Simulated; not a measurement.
# 1T-VO2 monolayer in a perpendicular field

Wanted: the out-of-plane response of the 1T-VO2 monolayer. A positive field points along +c.

Method: plane-wave DFT, PBE+U-D3(BJ), built-in PAW.

## Step 1: The starting structure

The cell holds 3 atoms: 2 O and 1 V. Cell: a = 2.965 Å, b = 2.965 Å, c = 20.282 Å, α = 90.0°, β = 90.0°, γ = 120.0°. Vacuum lies along c.

## Step 2: Relaxation

The starting cell is a guess, so the in-plane lattice and the atoms are relaxed first, with the slab cut off from its images along the normal. The program lengthens the vector along the normal by itself, so c and the volume that it reports differ from the typed ones.

input.yaml reads:

```yaml
crystal:
  lattice:
    - [2.964731, 0.0, 0.0]
    - [-1.4823655, 2.5675323614, 0.0]
    - [0.0, 0.0, 20.2815541772]
  atoms:
    - { symbol: O, position: [0.6666666667, 0.3333333333, 0.4437529748] }
    - { symbol: V, position: [0.0, 0.0, 0.5], spin: 1.0 }
    - { symbol: O, position: [0.3333333333, 0.6666666667, 0.5562470252] }
  periodic: [true, true, false]
magnetization:
  spin_polarized: true
kpoints:
  mp_grid: { grid: [12, 12, 1] }
hamiltonian:
  xc: pbe
  dispersion: d3bj
  hubbard: { sites: [{ species: V, l: d, u_eff: 2.0 }] }
scf:
  occupations: { method: fermi_dirac, width: 0.05 }
  convergence: { dr2_threshold: 1.0e-09 }
relax:
  f_tol: 0.004
  max_steps: 90
  cell: {}
output:
  write_potential: true
  write_density: true
  volumetric_format: npy
```

Launch:

```
> dft run input.yaml --threads 2 --pin off --max-ram 3072MiB --backend cpu --events-out ev --progress --plain --runs-dir out
```

Numbers of over 12 decimals in the logs are rounded to 6 here.

Output:

```text
Warning: crystal.periodic: the lattice vector that does not repeat stood 0.000° off the slab's normal, 20.282 Å along it as the deck builds it. The run solves the slab on a vector along the normal, 28.363 Å long, with every atom where it was (on the deck's vector they left 18.00 Å outside them, and the widest stretch free of ions among them is 1.14 Å). A fractional position that the run reports is one of the run's ce [...]
Warning: relax.cell: scf.convergence.dr2_threshold = 1e-9 eV is looser than the 1.9889075573e-10 eV advised for a relaxation that steers and ends on the stress (1e-10 eV for each atom of the cell: 3, times the square of relax.cell.stress_2d_tol = 0.05 N/m over 12.3 Å (the atoms' height at the walk's start and 5 Å past either face), 4.071e-2 GPa, over a crystal's default 0.05). What an SCF threshold leaves in a stress goes as its square root, and in the free energy as the threshold itself, and one threshold admits the most on a small cell: [figures from the program's tests cut] Set scf.convergence.dr2_threshold to 1.9889075573e-10 eV or tighter. [rest of the remark cut]
crystal.periodic: the lattice vector that does not repeat stood 0.000° off the slab's normal, 20.282 Å along it as the deck builds it. The run solves the slab on a vector along the normal, 28.363 Å long, with every atom where it was (on the deck's vector they left 18.00 Å outside them, and the widest stretch free of ions among them is 1.14 Å). A fractional position that the run reports is one of the run's cell, which [...]
O: projections on atomic orbitals take those of the free atom [He] 2s2 2p4, of charge +0.00 (hamiltonian.pseudopotentials.projection_atoms); the dataset's partial waves leave at most 1.9e-8 of an orbital's norm unspanned inside its sphere
V: projections on atomic orbitals take those of the free atom [Ne] 3s2 3p6 3d3 4s2, of charge +0.00 (hamiltonian.pseudopotentials.projection_atoms); the dataset's partial waves leave at most 5.8e-7 of an orbital's norm unspanned inside its sphere
Engine: dft, aarch64-unknown-linux-gnu
Pseudopotentials: kind: paw
Pseudopotential: O, paw, valence charge 6, recommended cutoff 420 eV (normal), O.paw
Pseudopotential: V, paw, valence charge 13, recommended cutoff 420 eV (normal), V.paw
Functional definition: PBE
  parameter kappa = 0.804
  parameter beta = 0.066725
  exchange = pbe_x(kappa = kappa, mu = beta*pi^2/3)
  correlation = pbe_c(beta = beta)
Crystal: 3 atoms, lattice volume = 215.901 Å³
Basis set: ecut = 420 eV, 4127 PW (Γ), exchange–correlation on 40×40×384 points (8 copies of the dense FFT grid, shifted against one another)
Bands: 17, of which v1, the nominal top of the filled ones, is band 13 counted from 1 (12 counted from 0)
Symmetry: 12 space group operations
Space group: P-3m1 (ITA 164), of the structure as read, at distance tolerance 6.0e-5 Å
Magnetic group: BNS 164.85 (UNI 1315), of the structure as read, at distance tolerance 6.0e-5 Å
k-points: 19 of 144
Non-local potential: O, projectors of the file, l = 0: 2, l = 1: 2, l = 2: 1
Non-local potential: V, projectors of the file, l = 0: 3, l = 1: 2, l = 2: 3, l = 3: 1
PAW form: soft (Blöchl's): semilocal exchange-correlation on the pseudo side does not see the compensation charge
PAW one-centre angular grid: O, 110 points (default); XC on 64 Gauss nodes
PAW one-centre angular grid: V, 590 points (default); XC on 64 Gauss nodes
Initial density: superposition of atomic densities (neutral atoms: chi_scale 0, normalization atom)
Starting moments: Σ|m| = 1 μB on 1 of 3 sites
Initial wavefunctions: pseudopotential atomic-orbital guess
Functional: x = pbe(κ = 0.804, μ = 0.219515), c = pbe(β = 0.066725)
SCF iter   1: F=—  HF=-4050.713089 eV  |F-HF|=—  |Δ(HF+E_count)|=         —  Δρ=4.70e-2 (↑4.70e-2 ↓4.62e-2)  dr2=2.20e1  dr2_m=3.01e-2  M=0.996 μB ∫|m|=1.029 μB  β_m=0.30  ethr=3.10e-3  ⟨swp⟩=10.9  Hψ=5222  notcnv=0
preconditioner: auto → none  [metal: Δε(μ)=0.015 eV  Ē_g=11.597 eV  σ=0.050 eV  W_gap=0.07  n_scr=16 (ndim 8)  ℏωp=10.4 eV  f_vac=0.799  D(μ)=1.43/eV (n_scr^D=8)  sad-step TF]
SCF iter   2: F=—  HF=-4046.633605 eV  |F-HF|=—  |Δ(HF+E_count)|=    4.08e0  Δρ=1.25e-2 (↑1.25e-2 ↓1.05e-2)  dr2=3.49e-1  dr2_m=6.59e-2  M=1.000 μB ∫|m|=1.229 μB  β_m=1.00  ethr=3.10e-3  ⟨swp⟩=4.7  Hψ=2198  notcnv=0  defer=1
SCF iter   3: F=—  HF=-4046.651916 eV  |F-HF|=—  |Δ(HF+E_count)|=   1.83e-2  Δρ=6.89e-3 (↑6.89e-3 ↓6.69e-3)  dr2=1.69e-1  dr2_m=1.91e-3  M=1.000 μB ∫|m|=1.289 μB  β_m=1.00  ethr=1.40e-3  ⟨swp⟩=2.8  Hψ=1266  notcnv=0  defer=1
SCF iter   4: F=—  HF=-4046.672753 eV  |F-HF|=—  |Δ(HF+E_count)|=   2.08e-2  Δρ=2.13e-3 (↑2.13e-3 ↓7.74e-4)  dr2=1.39e-2  dr2_m=2.01e-3  M=1.000 μB ∫|m|=1.358 μB  β_m=1.00  ethr=6.74e-4  ⟨swp⟩=2.8  Hψ=1454  notcnv=0  defer=1
SCF iter   5: F=—  HF=-4046.686847 eV  |F-HF|=—  |Δ(HF+E_count)|=   1.41e-2  Δρ=8.97e-4 (↑8.97e-4 ↓5.21e-4)  dr2=1.38e-3  dr2_m=3.30e-4  M=1.000 μB ∫|m|=1.379 μB  β_m=1.00  ethr=5.57e-5  ⟨swp⟩=3.1  Hψ=1380  notcnv=0  defer=1
SCF iter   6: F=—  HF=-4046.698870 eV  |F-HF|=—  |Δ(HF+E_count)|=   1.20e-2  Δρ=8.01e-4 (↑8.01e-4 ↓2.90e-4)  dr2=9.91e-4  dr2_m=2.86e-4  M=1.000 μB ∫|m|=1.399 μB  β_m=0.30  ethr=5.53e-6  ⟨swp⟩=3.3  Hψ=1509  notcnv=0  defer=1
Mixer restart at iter 6: flushing history
spin-set hold released at iteration 6 (site moments contracting): the magnetisation degrees of freedom join the quasi-Newton model from the next iteration; the mixer history was flushed
SCF iter   7: F=—  HF=-4046.706058 eV  |F-HF|=—  |Δ(HF+E_count)|=   7.19e-3  Δρ=8.38e-4 (↑8.38e-4 ↓4.66e-4)  dr2=5.97e-4  dr2_m=4.34e-4  M=1.000 μB ∫|m|=1.405 μB  β_m=0.65  ethr=3.96e-6  ⟨swp⟩=2.2  Hψ=879  notcnv=0  defer=1
SCF iter   8: F=—  HF=-4047.753319 eV  |F-HF|=—  |Δ(HF+E_count)|=         —  Δρ=2.04e-2 (↑2.04e-2 ↓2.51e-3)  dr2=2.01e-1  dr2_m=2.24e-1  M=1.000 μB ∫|m|=1.279 μB  β_m=1.00  ethr=2.39e-6  ⟨swp⟩=3.9  Hψ=1823  notcnv=0  defer=1
Mixer restart at iter 8: flushing history
SCF iter   9: F=—  HF=-4046.746029 eV  |F-HF|=—  |Δ(HF+E_count)|=    1.01e0  Δρ=3.61e-3 (↑3.61e-3 ↓2.75e-3)  dr2=7.55e-2  dr2_m=7.95e-4  M=1.000 μB ∫|m|=1.254 μB  β_m=0.65  ethr=2.00e-4  ⟨swp⟩=3.7  Hψ=1599  notcnv=0  defer=1
SCF iter  10: F=—  HF=-4046.879822 eV  |F-HF|=—  |Δ(HF+E_count)|=   1.34e-1  Δρ=1.34e-2 (↑1.34e-2 ↓9.66e-3)  dr2=1.41e0  dr2_m=7.76e-3  M=1.000 μB ∫|m|=1.360 μB  β_m=0.25  ethr=2.00e-4  ⟨swp⟩=3.9  Hψ=1931  notcnv=0  defer=2  recentre
[...]
Spin contamination: 0.0119 ħ² per cell (⟨S²⟩ above its minimum at these occupations)
Per-site moments (μB) at R_I (Å): [(-0.039182, 0.770151), (0.818176, 0.770151), (-0.039182, 0.770151)]
Free energy (F): -4047.502505 eV
Harris-Foulkes:  -4047.502504 eV  (|F-HF|=6.86e-7)
Internal energy: -4047.502386 eV  (E = F + TS)
E sigma→0 (E₀):  -4047.502445 eV
Entropy (-TS):   -0.000119 eV (-0.040 meV/atom)
Fermi energy:    -6.811992 eV
--- Per-component energies (eV) ---
  E_band       = -657.877579
  E_kinetic    = 683.992045
  E_local      = -48266.853663  (includes V_loc(G=0)·N_el)
  E_nonlocal   = 45.996128
  E_hartree    = 23747.613299
  E_xc         = -277.528005
  E_vxc        = -352.928335  (∫ρ·V_xc dr)
  E_hubbard    = 1.646349  (on-site DFT+U / exact-exchange correction)
  E_vhub       = 0.087392  (the Hubbard potential's part of the band-sum identity)
  E_paw        = -1425.521886  (= ΣΔE_a)
  E_vpaw       = -263.402687  (= ΣTr[D̂ρ^β])
  E_aug_tail   = 0.005110  (compensation charges beyond the density's cutoff)
  E_ewald      = 21443.531699
  E_disp       = -0.383462  (pairwise vdW)
  E_smearing   = -0.000119  (= −TS)
  E_closure    = 0.000000  (closes the sum)
  Σ components = -4047.502505   (vs F -4047.502505, Δ=0.00e0)
--- Forces (eV/Å), atoms counted from 1 ---
  atom   1  O     -0.00000004    -0.00214418     0.00002397
  atom   2  V      0.00000000     0.00000000     0.00000000
  atom   3  O      0.00000004     0.00214418    -0.00002397
  max |Σ_I F_I| component: 0.00e0 eV/Å
--- 2D stress c σ (N/m, compression-positive) ---
        0.033839       0.000004       0.000000
        0.000004      -0.001236      -0.000000
        0.000000      -0.000000       0.000000
  P = ½ c Tr σ = 0.0163 N/m
--- Band table (eV; the first three rows and the last of 148) ---
  k-point 0 ↑: bands = [... 9 lower, -9.0401, -8.6521, -8.5408, -7.8979, -6.6214, -5.2762, -2.5517, -2.5291]
  k-point 1 ↑: bands = [... 9 lower, -9.1143, -8.9011, -8.8431, -7.7015, -6.3845, -5.2456, -2.7725, -2.6130]
  k-point 2 ↑: bands = [... 9 lower, -10.0204, -9.3924, -8.6042, -7.5158, -5.9543, -5.2214, -3.2502, -2.7448]
  k-point 73 ↓: bands = [... 9 lower, -10.1789, -9.6956, -9.1533, -5.4393, -4.7896, -3.9368, -2.7555, -1.9640]
  the weakly bound empty levels are not read free of the cell's end (hubbard_term)
Occupation matrices written to <dir>
--- The result so far, ahead of a search for a lower minimum behind the relaxation; the run's own can be another ---
--- Relaxed structure (13 steps of the walk, 13 accepted, 4 SCFs on fresh bases) ---
  F+E_penalty+E_count = -4047.50250475 eV   max|allowed force component| = 2.144e-3 eV/Å   (the final SCF, on the basis selected at the relaxed cell)
  cell:  # Å, volume = 212.5511 Å³
    - [3.032400, -8.522862966045574e-8, 0]
    - [-1.516200, 2.471286, 0]
    - [0, 0, 28.363108]
  atoms:
    - { symbol: O, position: [0.675834, 0.351668, 0.323740] }
    - { symbol: V, position: [0, 0, 0.357534] }
    - { symbol: O, position: [0.324166, 0.648332, 0.391328] }
--- Search for a lower minimum behind the relaxation: the rows below count on from the relaxation's ---
iter 1 solved again at ethr=1.67e-7 eV; its pass at ethr=3.10e-3 eV (dr2=4.19e-5 eV) is discarded
SCF iter   1: F=—  HF=-4047.502431 eV  |F-HF|=—  |Δ(HF+E_count)|=         —  Δρ=7.09e-7 (↑5.18e-7 ↓7.09e-7)  dr2=1.48e-9  dr2_m=7.58e-11  M=1.000 μB ∫|m|=1.182 μB  β_m=0.30  ethr=1.67e-7  ⟨swp⟩=5.7  Hψ=30692  notcnv=0
eigensolver tolerance schedule: the retry pair's looser diagonalisation over-reported the residual by 28317.91 of it (diagonalisation noise at an unbounded share of the residual, at the tolerance the schedule requests for it); recorded, not acted on — ethr = c·dr2/N_el stays at c = 1.0e-1
SCF iter   2: F=—  HF=-4047.502504 eV  |F-HF|=—  |Δ(HF+E_count)|=   7.29e-5  Δρ=4.58e-7 (↑4.58e-7 ↓3.65e-7)  dr2=1.33e-9  dr2_m=8.58e-12  M=1.000 μB ∫|m|=1.182 μB  β_m=0.24  ethr=5.91e-12  ⟨swp⟩=6.4  Hψ=9701  notcnv=0
SCF iter   3: F=-4047.502505 eV  HF=-4047.502504 eV  |F-HF|=3.85e-7  |Δ(HF+E_count)|=   4.99e-8  Δρ=1.38e-7 (↑1.38e-7 ↓1.03e-7)  dr2=3.76e-11  dr2_m=3.61e-12  M=1.000 μB ∫|m|=1.182 μB  ethr=4.00e-12  ⟨swp⟩=1.7  Hψ=6248  notcnv=0
SCF 1 converged in 3 iterations: F = -4047.502505 eV  dr2 = 3.76e-11
a single-point calculation of the run's input, under the relaxation's own `scf.mixing.negative_modes` where the relaxation goes by `scf.lower_state_search: light` itself or types `scf.max_iter`, was made at the relaxed geometry, from the density of the relaxation's final state, in 3 SCF iterations in all. It converged -0.0 meV from the relaxation's final energy, with moments (-0.04, 0.82, -0.04 Bohr magnetons, atom by atom), which does not count as lower, and the relaxation's result stands. No further magnetic order was relaxed to its end, and one can end lower (see `relax.adjacent_minimum`). Of the state that the single point found these notices stand: [rest of the remark cut]
SCF converged after 5 iterations
Magnetization: 1.0000 μB (13.0000 up, 12.0000 down)
Absolute magnetization: 1.1820 μB (∫|ρ↑−ρ↓|, with the PAW one-centre terms)
Spin contamination: 0.0119 ħ² per cell (⟨S²⟩ above its minimum at these occupations)
Per-site moments (μB) at R_I (Å): [(-0.039182, 0.770151), (0.818176, 0.770151), (-0.039182, 0.770151)]
Free energy (F): -4047.502505 eV
Harris-Foulkes:  -4047.502504 eV  (|F-HF|=6.86e-7)
Internal energy: -4047.502386 eV  (E = F + TS)
E sigma→0 (E₀):  -4047.502445 eV
Entropy (-TS):   -0.000119 eV (-0.040 meV/atom)
Fermi energy:    -6.811992 eV
--- Per-component energies (eV) ---
  E_band       = -657.877579
  E_kinetic    = 683.992045
  E_local      = -48266.853663  (includes V_loc(G=0)·N_el)
  E_nonlocal   = 45.996128
  E_hartree    = 23747.613299
  E_xc         = -277.528005
  E_vxc        = -352.928335  (∫ρ·V_xc dr)
  E_hubbard    = 1.646349  (on-site DFT+U / exact-exchange correction)
  E_vhub       = 0.087392  (the Hubbard potential's part of the band-sum identity)
  E_paw        = -1425.521886  (= ΣΔE_a)
  E_vpaw       = -263.402687  (= ΣTr[D̂ρ^β])
  E_aug_tail   = 0.005110  (compensation charges beyond the density's cutoff)
  E_ewald      = 21443.531699
  E_disp       = -0.383462  (pairwise vdW)
  E_smearing   = -0.000119  (= −TS)
  E_closure    = 0.000000  (closes the sum)
  Σ components = -4047.502505   (vs F -4047.502505, Δ=0.00e0)
--- Forces (eV/Å), atoms counted from 1 ---
  atom   1  O     -0.00000004    -0.00214418     0.00002397
  atom   2  V      0.00000000     0.00000000     0.00000000
  atom   3  O      0.00000004     0.00214418    -0.00002397
  max |Σ_I F_I| component: 0.00e0 eV/Å
--- 2D stress c σ (N/m, compression-positive) ---
        0.033839       0.000004       0.000000
        0.000004      -0.001236      -0.000000
        0.000000      -0.000000       0.000000
  P = ½ c Tr σ = 0.0163 N/m
--- Band table (eV; the first three rows and the last of 148) ---
  k-point 0 ↑: bands = [... 9 lower, -9.0401, -8.6521, -8.5408, -7.8979, -6.6214, -5.2762, -2.5517, -2.5291]
  k-point 1 ↑: bands = [... 9 lower, -9.1143, -8.9011, -8.8431, -7.7015, -6.3845, -5.2456, -2.7725, -2.6130]
  k-point 2 ↑: bands = [... 9 lower, -10.0204, -9.3924, -8.6042, -7.5158, -5.9543, -5.2214, -3.2502, -2.7448]
  k-point 73 ↓: bands = [... 9 lower, -10.1789, -9.6956, -9.1533, -5.4393, -4.7896, -3.9368, -2.7555, -1.9640]
  the weakly bound empty levels are not read free of the cell's end (hubbard_term)
--- Relaxed structure (13 steps of the walk, 13 accepted, 4 SCFs on fresh bases) ---
  F+E_penalty+E_count = -4047.50250475 eV   max|allowed force component| = 2.144e-3 eV/Å   (the final SCF, on the basis selected at the relaxed cell)
  cell:  # Å, volume = 212.5511 Å³
    - [3.032400, -8.522862966045574e-8, 0]
    - [-1.516200, 2.471286, 0]
    - [0, 0, 28.363108]
  atoms:
    - { symbol: O, position: [0.675834, 0.351668, 0.323740] }
    - { symbol: V, position: [0, 0, 0.357534] }
    - { symbol: O, position: [0.324166, 0.648332, 0.391328] }
```

It took 29 min on 2 threads of Arm Neoverse N1, shared host; peak memory 1.3 GiB; 34 min of CPU time.

Step by step:

```
step  energy less that of the first step (eV)  largest force component (eV/Å)  volume (Å³)
   1                                   0.0000                          2.9747       215.90
   2                                  -0.5644                          0.6576       220.15
   3                                  -0.6335                          0.2147       211.62
   4                                  -0.6377                          0.0158       210.54
   5                                  -0.6381                          0.0001       210.12
  6*                                  -0.6345                          0.0002       210.12
   7                                  -0.6348                          0.0001       209.83
  8*                                  -0.6345                          0.0001       209.83
   9                                  -0.6770                          0.7371       209.83
  10                                  -0.7160                          0.5497       211.45
  11                                  -0.7599                          0.1533       211.84
  12                                  -0.7611                          0.1384       212.99
  13                                  -0.7628                          0.0135       212.34
  14                                  -0.7629                          0.0012       212.36
 15*                                  -0.7671                          0.0014       212.36
  16                                  -0.7671                          0.0022       212.55
 17*                                  -0.7672                          0.0021       212.55
 17*                                  -0.7672                          0.0021       212.55
```

Relaxation steps marked * repeat the geometry before them on a plane-wave basis chosen anew for their cell, so energy and pressure can jump there.

| cell as run | before | after | change |
| --- | --- | --- | --- |
| a (Å) | 2.965 | 3.032 | +2.3 % |
| b (Å) | 2.965 | 2.899 | -2.2 % |
| γ (°) | 120.00 | 121.53 | +1.3 % |

The atoms that moved most (Å, along periodic axes as changes of fractional coordinates times the final cell, across vacuum about the mean position):

```
atom     dx      dy      dz  length
  O1  0.000   0.045   0.182   0.188
  O3  0.000  -0.045  -0.182   0.188
```

The relaxed structure:

```xyz
3
Lattice="3.0324 0.0000 0.0000 -1.5162 2.4713 0.0000 0.0000 0.0000 28.3631" Properties=species:S:1:pos:R:3
O     1.5162    0.8691    9.1823
V     0.0000    0.0000   10.1408
O     0.0000    1.6022   11.0993
```

This step gave:

```yaml
energy_at_zero_smearing: -4047.5024 eV
total_moment: 1.0000 μB
site_moments: -0.03918, 0.8182, -0.03918 μB
```

Site moment by atom:

| atom | site moment (μB) |
| --- | --- |
| O1 | -0.039 |
| V2 | 0.818 |
| O3 | -0.039 |

The lattice constant a goes from 2.965 to 3.032 Å.

(Continued in part 2 of 3.)

[Logs are printed without paths, hosts, clocks, repeated set-up lines and the standing remarks that a program may print on its own settings, such as how far it seeks lower states.]

[Hosts, paths, dates, database ids (printed as entryN), source tags and the programs' standing remarks are cut or masked in the printed files.]

[Maps of the electrostatic potential energy from the program leave out the sawtooth potential of an applied field or a dipole correction, so their vacuum need not be flat; planar profiles and work functions include it.]
